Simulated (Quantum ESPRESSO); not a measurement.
# GaN (4H polytype, cell built by hand): band edges, effective masses and transport, part 2 of 6

Wanted: the gap, valleys, effective masses and constant-relaxation-time transport of GaN (4H polytype, cell built by hand).

Quantum ESPRESSO 7.5; DFT PBEsol, scalar-relativistic, plane waves, GBRV ultrasoft pseudopotentials.

So far, gap on the ground-state mesh (eV): step 2 (a first look on a coarse mesh) 1.74.

## (3) Relaxation

Band edges move by tens of meV for each per cent of volume, so cell and ions are relaxed before anything is read from the bands.

relax.in reads:

```
&CONTROL
  calculation   = 'vc-relax'
  prefix        = 'x'
  outdir        = './tmp'
  pseudo_dir    = './pseudo'
  tprnfor       = .true.
  tstress       = .true.
  forc_conv_thr = 2.0d-05
  etot_conv_thr = 1.0d-07
  nstep         = 40
/
&SYSTEM
  ibrav       = 0
  nat         = 8
  ntyp        = 2
  ecutwfc     = 45.0
  ecutrho     = 270.0
  occupations = 'fixed'
  nbnd        = 50
/
&ELECTRONS
  conv_thr         = 1.0d-11
  mixing_beta      = 0.7
  electron_maxstep = 100
/
&IONS
/
&CELL
  press_conv_thr = 0.1
/
ATOMIC_SPECIES
 Ga     69.7230  Ga.upf
 N      14.0070  N.upf
CELL_PARAMETERS angstrom
     3.189000000    0.000000000    0.000000000
    -1.594500000    2.761755000    0.000000000
     0.000000000    0.000000000   10.415230000
ATOMIC_POSITIONS crystal
 Ga     0.666667000   0.333333000   0.000000000
 Ga     0.000000000   0.000000000   0.250000000
 Ga     0.333333000   0.666667000   0.500000000
 Ga     0.000000000   0.000000000   0.750000000
 N      0.666667000   0.333333000   0.187500000
 N      0.000000000   0.000000000   0.437500000
 N      0.333333000   0.666667000   0.687500000
 N      0.000000000   0.000000000   0.937500000
K_POINTS automatic
 9 9 4 0 0 0
```

Command:

```bash
$ OMP_NUM_THREADS=1 mpirun -n 4 pw.x -nk 4 -in relax.in > relax.out
```

What it wrote:

```text
[banner, memory and clock lines left out]
Program PWSCF v.7.5

     Message from routine setup:
     using ibrav=0 with symmetry is DISCOURAGED, use correct ibrav instead

     G-vector sticks info

     bravais-lattice index     =            0
     lattice parameter (alat)  =       6.0263  a.u.
     unit-cell volume          =     619.0206 (a.u.)^3
     number of atoms/cell      =            8
     number of atomic types    =            2
     number of electrons       =        96.00
     number of Kohn-Sham states=           50
     kinetic-energy cutoff     =      45.0000  Ry
     charge density cutoff     =     270.0000  Ry
     scf convergence threshold =      1.0E-11
     mixing beta               =       0.7000
     number of iterations used =            8  plain     mixing
     energy convergence thresh.=      1.0E-07
     force convergence thresh. =      2.0E-05
     press convergence thresh. =      1.0E-01
     Exchange-correlation= SLA  PW   PSX  PSC
                           (   1   4  10   8   0   0   0)
     nstep                     =           40

     celldm(1)=   6.026337  celldm(2)=   0.000000  celldm(3)=   0.000000
     celldm(4)=   0.000000  celldm(5)=   0.000000  celldm(6)=   0.000000

     crystal axes: (cart. coord. in units of alat)
               a(1) = (   1.000000   0.000000   0.000000 )
               a(2) = (  -0.500000   0.866025   0.000000 )
               a(3) = (   0.000000   0.000000   3.265986 )

     reciprocal axes: (cart. coord. in units 2 pi/alat)
               b(1) = (  1.000000  0.577350 -0.000000 )
               b(2) = (  0.000000  1.154701  0.000000 )
               b(3) = (  0.000000 -0.000000  0.306186 )

     PseudoPot. # 1 for Ga read from file:
     ./pseudo/Ga.upf
     Pseudo is Ultrasoft + core correction, Zval = 19.0
     Using radial grid of  871 points,  6 beta functions with:
                l(1) =   0
                l(2) =   0
                l(3) =   1
                l(4) =   1
                l(5) =   2
                l(6) =   2
     Q(r) pseudized with  8 coefficients,  rinner =    1.250   1.250   1.250
                                                       1.250   1.250

     PseudoPot. # 2 for N  read from file:
     ./pseudo/N.upf
     Pseudo is Ultrasoft + core correction, Zval =  5.0
     Using radial grid of  729 points,  4 beta functions with:
                l(1) =   0
                l(2) =   0
                l(3) =   1
                l(4) =   1
     Q(r) pseudized with  8 coefficients,  rinner =    0.900   0.900   0.900

     atomic species   valence    mass     pseudopotential
     Ga               19.00    69.72300     Ga( 1.00)
     N                 5.00    14.00700     N ( 1.00)

     12 Sym. Ops. (no inversion) found ( 6 have fractional translation)

   Cartesian axes

     site n.     atom                  positions (alat units)
         1        Ga     tau(   1) = (   0.5000005   0.2886748   0.0000000  )
         2        Ga     tau(   2) = (   0.0000000   0.0000000   0.8164966  )
         3        Ga     tau(   3) = (  -0.0000005   0.5773506   1.6329931  )
         4        Ga     tau(   4) = (   0.0000000   0.0000000   2.4494897  )
         5        N      tau(   5) = (   0.5000005   0.2886748   0.6123724  )
         6        N      tau(   6) = (   0.0000000   0.0000000   1.4288690  )
         7        N      tau(   7) = (  -0.0000005   0.5773506   2.2453655  )
         8        N      tau(   8) = (   0.0000000   0.0000000   3.0618621  )

     number of k points=    36
                       cart. coord. in units 2pi/alat
        k(    1) = (   0.0000000   0.0000000   0.0000000), wk =   0.0061728
        k(    2) = (   0.0000000   0.0000000   0.0765466), wk =   0.0123457
        k(    3) = (   0.0000000   0.0000000  -0.1530931), wk =   0.0061728
        k(    4) = (   0.0000000   0.1283001   0.0000000), wk =   0.0370370
        k(    5) = (   0.0000000   0.1283001   0.0765466), wk =   0.0740741
        k(    6) = (   0.0000000   0.1283001  -0.1530931), wk =   0.0370370
        k(    7) = (   0.0000000   0.2566001   0.0000000), wk =   0.0370370
        k(    8) = (   0.0000000   0.2566001   0.0765466), wk =   0.0740741
        k(    9) = (   0.0000000   0.2566001  -0.1530931), wk =   0.0370370
        k(   10) = (   0.0000000   0.3849002   0.0000000), wk =   0.0370370
        k(   11) = (   0.0000000   0.3849002   0.0765466), wk =   0.0740741
        k(   12) = (   0.0000000   0.3849002  -0.1530931), wk =   0.0370370
        k(   13) = (   0.0000000   0.5132002   0.0000000), wk =   0.0370370
        k(   14) = (   0.0000000   0.5132002   0.0765466), wk =   0.0740741
        k(   15) = (   0.0000000   0.5132002  -0.1530931), wk =   0.0370370
        k(   16) = (   0.1111111   0.1924501   0.0000000), wk =   0.0370370
[...]
Dense  grid:    46399 G-vectors     FFT dimensions: (  32,  32, 108)

     Smooth grid:    25135 G-vectors     FFT dimensions: (  25,  25,  90)

     Initial potential from superposition of free atoms

     starting charge      92.0000, renormalised to      96.0000
     Starting wfcs are   64 randomized atomic wfcs

     per-process dynamical memory:    64.3 Mb

     Self-consistent Calculation

     iteration #  1     ecut=    45.00 Ry     beta= 0.70
     Davidson diagonalization with overlap
     ethr =  1.00E-02,  avg # of iterations =  2.6

     total energy              =   -1728.55855718 Ry
     estimated scf accuracy    <      20.20096545 Ry

     iteration #  2     ecut=    45.00 Ry     beta= 0.70
     Davidson diagonalization with overlap
     ethr =  1.00E-02,  avg # of iterations =  3.0

     total energy              =   -1737.89753503 Ry
     estimated scf accuracy    <      19.38754818 Ry

     iteration #  3     ecut=    45.00 Ry     beta= 0.70
     Davidson diagonalization with overlap
     ethr =  1.00E-02,  avg # of iterations =  2.4

     total energy              =   -1740.64153971 Ry
     estimated scf accuracy    <       0.84817292 Ry

     iteration #  4     ecut=    45.00 Ry     beta= 0.70
     Davidson diagonalization with overlap
     ethr =  8.84E-04,  avg # of iterations =  2.1

     total energy              =   -1740.63814310 Ry
     estimated scf accuracy    <       0.15389881 Ry

     iteration #  5     ecut=    45.00 Ry     beta= 0.70
     Davidson diagonalization with overlap
     ethr =  1.60E-04,  avg # of iterations =  3.9

     total energy              =   -1740.67516014 Ry
     estimated scf accuracy    <       0.00567982 Ry

     iteration #  6     ecut=    45.00 Ry     beta= 0.70
     Davidson diagonalization with overlap
     ethr =  5.92E-06,  avg # of iterations =  5.9

[...]
12 Sym. Ops. (no inversion) found ( 6 have fractional translation)

   Cartesian axes

     site n.     atom                  positions (alat units)
         1        Ga     tau(   1) = (   0.4985702   0.2878491  -0.0001801  )
         2        Ga     tau(   2) = (  -0.0000000  -0.0000000   0.8122322  )
         3        Ga     tau(   3) = (  -0.0000005   0.5756990   1.6264087  )
         4        Ga     tau(   4) = (  -0.0000000   0.0000000   2.4388210  )
         5        N      tau(   5) = (   0.4985702   0.2878491   0.6108517  )
         6        N      tau(   6) = (   0.0000000   0.0000000   1.4236268  )
         7        N      tau(   7) = (  -0.0000005   0.5756990   2.2374406  )
         8        N      tau(   8) = (   0.0000000   0.0000000   3.0502156  )

     number of k points=    36
                       cart. coord. in units 2pi/alat
[...]
k(   29) = (   0.2228597   0.3860044   0.0768479), wk =   0.0740741
        k(   30) = (   0.2228597   0.3860044  -0.1536959), wk =   0.0370370
        k(   31) = (   0.2228597   0.5146725   0.0000000), wk =   0.0740741
        k(   32) = (   0.2228597   0.5146725   0.0768479), wk =   0.1481481
        k(   33) = (   0.2228597   0.5146725  -0.1536959), wk =   0.0740741
        k(   34) = (   0.3342896   0.5790066   0.0000000), wk =   0.0123457
        k(   35) = (   0.3342896   0.5790066   0.0768479), wk =   0.0246914
        k(   36) = (   0.3342896   0.5790066  -0.1536959), wk =   0.0123457

     Dense  grid:    46003 G-vectors     FFT dimensions: (  32,  32, 108)

     Smooth grid:    24953 G-vectors     FFT dimensions: (  25,  25,  90)

     Check: negative core charge=   -0.000001

     Initial potential from superposition of free atoms

     starting charge      92.0000, renormalised to      96.0000
     Starting wfcs are   64 randomized atomic wfcs

     per-process dynamical memory:    85.6 Mb

     Self-consistent Calculation

[...]
c_bands:  1 eigenvalues not converged
[...]
total energy              =   -1740.67773936 Ry
[...]
iteration #  9     ecut=    45.00 Ry     beta= 0.70
     Davidson diagonalization with overlap
     ethr =  5.94E-08,  avg # of iterations =  2.7

     total energy              =   -1740.67774652 Ry
     estimated scf accuracy    <       0.00000508 Ry

     iteration # 10     ecut=    45.00 Ry     beta= 0.70
     Davidson diagonalization with overlap
     ethr =  5.29E-09,  avg # of iterations =  3.8

     total energy              =   -1740.67774741 Ry
     estimated scf accuracy    <       0.00000091 Ry

     iteration # 11     ecut=    45.00 Ry     beta= 0.70
     Davidson diagonalization with overlap
     ethr =  9.46E-10,  avg # of iterations =  2.6

     total energy              =   -1740.67774762 Ry
     estimated scf accuracy    <       0.00000002 Ry

     iteration # 12     ecut=    45.00 Ry     beta= 0.70
     Davidson diagonalization with overlap
     ethr =  1.90E-11,  avg # of iterations =  4.0

     total energy              =   -1740.67774763 Ry
     estimated scf accuracy    <          1.8E-09 Ry

     iteration # 13     ecut=    45.00 Ry     beta= 0.70
     Davidson diagonalization with overlap
     ethr =  1.85E-12,  avg # of iterations =  2.6

     total energy              =   -1740.67774763 Ry
     estimated scf accuracy    <          1.7E-10 Ry

     iteration # 14     ecut=    45.00 Ry     beta= 0.70
     Davidson diagonalization with overlap
     ethr =  1.74E-13,  avg # of iterations =  3.8

     total energy              =   -1740.67774763 Ry
     estimated scf accuracy    <          1.3E-11 Ry

     iteration # 15     ecut=    45.00 Ry     beta= 0.70
     Davidson diagonalization with overlap
     ethr =  1.00E-13,  avg # of iterations =  1.7

     total energy              =   -1740.67774763 Ry
     estimated scf accuracy    <          1.9E-13 Ry

     iteration # 16     ecut=    45.00 Ry     beta= 0.70
     Davidson diagonalization with overlap
     ethr =  1.00E-13,  avg # of iterations =  1.0

     End of self-consistent calculation

[...]
k =-0.0000-0.0000-0.1537 (  3114 PWs)   bands (ev):

[...]
k = 0.0000 0.5147-0.1537 (  3106 PWs)   bands (ev):

[...]
k = 0.1114 0.1930-0.1537 (  3156 PWs)   bands (ev):

[...]
k = 0.1114 0.3217-0.1537 (  3132 PWs)   bands (ev):

[...]
k = 0.1114 0.4503-0.1537 (  3126 PWs)   bands (ev):

[...]
k = 0.1114 0.5790 0.0000 (  3132 PWs)   bands (ev):

[...]
k = 0.1114 0.5790 0.0768 (  3108 PWs)   bands (ev):

[...]
k = 0.1114 0.5790-0.1537 (  3108 PWs)   bands (ev):

[...]
k = 0.2229 0.3860 0.0000 (  3114 PWs)   bands (ev):

[...]
k = 0.2229 0.3860 0.0768 (  3118 PWs)   bands (ev):

[...]
16.2668  16.6436

          k = 0.2229 0.3860-0.1537 (  3132 PWs)   bands (ev):

[...]
16.4328  16.4329

          k = 0.2229 0.5147 0.0000 (  3105 PWs)   bands (ev):

[...]
15.9316  16.5122

          k = 0.2229 0.5147 0.0768 (  3107 PWs)   bands (ev):

[...]
16.0557  16.3734

          k = 0.2229 0.5147-0.1537 (  3106 PWs)   bands (ev):

[...]
16.2318  16.2318

          k = 0.3343 0.5790 0.0000 (  3132 PWs)   bands (ev):

[...]
16.6781  16.6781

          k = 0.3343 0.5790 0.0768 (  3123 PWs)   bands (ev):

[...]
-0.5220  -0.5117  -0.4824  -0.4824   4.6909   4.7541   4.7541   5.2667
     6.0837   6.0838   7.2650   7.2651   8.0390   8.7510   8.7511   9.1024
    16.4209  16.4209

          k = 0.3343 0.5790-0.1537 (  3108 PWs)   bands (ev):

   -81.6852 -81.6852 -81.6851 -81.6851 -81.6839 -81.6839 -81.6571 -81.6570
   -81.6551 -81.6551 -81.6550 -81.6550  -4.0682  -4.0682  -4.0459  -4.0459
    -2.5191  -2.5190  -2.4108  -2.4108  -2.3982  -2.3982  -2.3734  -2.3734
    -2.3072  -2.3072  -2.2802  -2.2802  -2.2623  -2.2622  -2.2243  -2.2242
    -0.5169  -0.5169  -0.4823  -0.4823   4.7276   4.7276   4.9449   4.9449
     6.2441   6.2441   7.0391   7.0391   8.5903   8.5904   8.8619   8.8620
    16.2385  16.2386

     highest occupied, lowest unoccupied level (ev):    10.8305   12.6461

!    total energy              =   -1740.67774763 Ry
     estimated scf accuracy    <          1.4E-14 Ry

     The total energy is the sum of the following terms:
     one-electron contribution =   -1345.43950840 Ry
     hartree contribution      =     723.34985262 Ry
     xc contribution           =    -213.90841611 Ry
     ewald contribution        =    -904.67967574 Ry

     convergence has been achieved in  16 iterations

     Forces acting on atoms (cartesian axes, Ry/au):

     atom    1 type  1   force =    -0.00000000   -0.00000000   -0.00000848
     atom    2 type  1   force =     0.00000000   -0.00000000    0.00000545
     atom    3 type  1   force =    -0.00000000    0.00000000   -0.00000848
     atom    4 type  1   force =     0.00000000   -0.00000000    0.00000545
     atom    5 type  2   force =     0.00000000    0.00000000   -0.00000900
     atom    6 type  2   force =    -0.00000000   -0.00000000    0.00001203
     atom    7 type  2   force =    -0.00000000   -0.00000000   -0.00000900
     atom    8 type  2   force =     0.00000000    0.00000000    0.00001203

     Total force =     0.000026     Total SCF correction =     0.000000

     Computing stress (Cartesian axis) and pressure

          total   stress  (Ry/bohr**3)                   (kbar)     P=       -0.22
  -0.00000138   0.00000000  -0.00000000           -0.20        0.00       -0.00
   0.00000000  -0.00000138  -0.00000000            0.00       -0.20       -0.00
  -0.00000000  -0.00000000  -0.00000171           -0.00       -0.00       -0.25

     XML data file, charge density, pseudopotentials, collected wavefunctions
```

Run time: 4.1 min. Hardware: 4 MPI ranks of Arm Neoverse V1, shared host; peak memory 0.13 GiB; 16 min of CPU time.

The steps of the relaxation:

```tsv
step	energy less that of the first step (eV)	largest force (eV/Å)	volume (Å³)
1	0.0000	0.0748	91.73
2	-0.0054	0.0345	90.88
3	-0.0054	0.0184	90.84
4	-0.0055	0.0057	90.83
5	-0.0055	0.0036	90.84
6	-0.0055	0.0010	90.85
7	-0.0055	0.0006	90.85
8	-0.0055	0.0003	90.85
9	-0.0010	0.0003	90.85
```

```tsv
conventional cell, symmetrised	before	after	change
a (Å)	3.189	3.180	-0.3 %
b (Å)	3.189	3.180	-0.3 %
c (Å)	10.415	10.374	-0.4 %
volume (Å³/atom)	11.47	11.36	-1.0 %
```

This step gave:

| Property | Result |
| --- | --- |
| free energy | -23683.1273 eV |
| energy per atom | -2960.3909 eV |
| volume per atom | 11.36 Å³ |
| pressure | -0.02167 GPa |
| gap on the ground-state mesh | 1.816 eV |

The cell shrank by 1.0 % in volume.

(Continued in part 3 of 6.)

[Launcher and loader lines and one remark on files are left out of these logs.]

[Logs are printed without paths, hosts, clocks, repeated set-up lines and the standing remarks that a program may print on its own settings, such as how far it seeks lower states.]

[Hosts, paths, dates, database ids (printed as entryN), source tags and the programs' standing remarks are cut or masked in the printed files.]
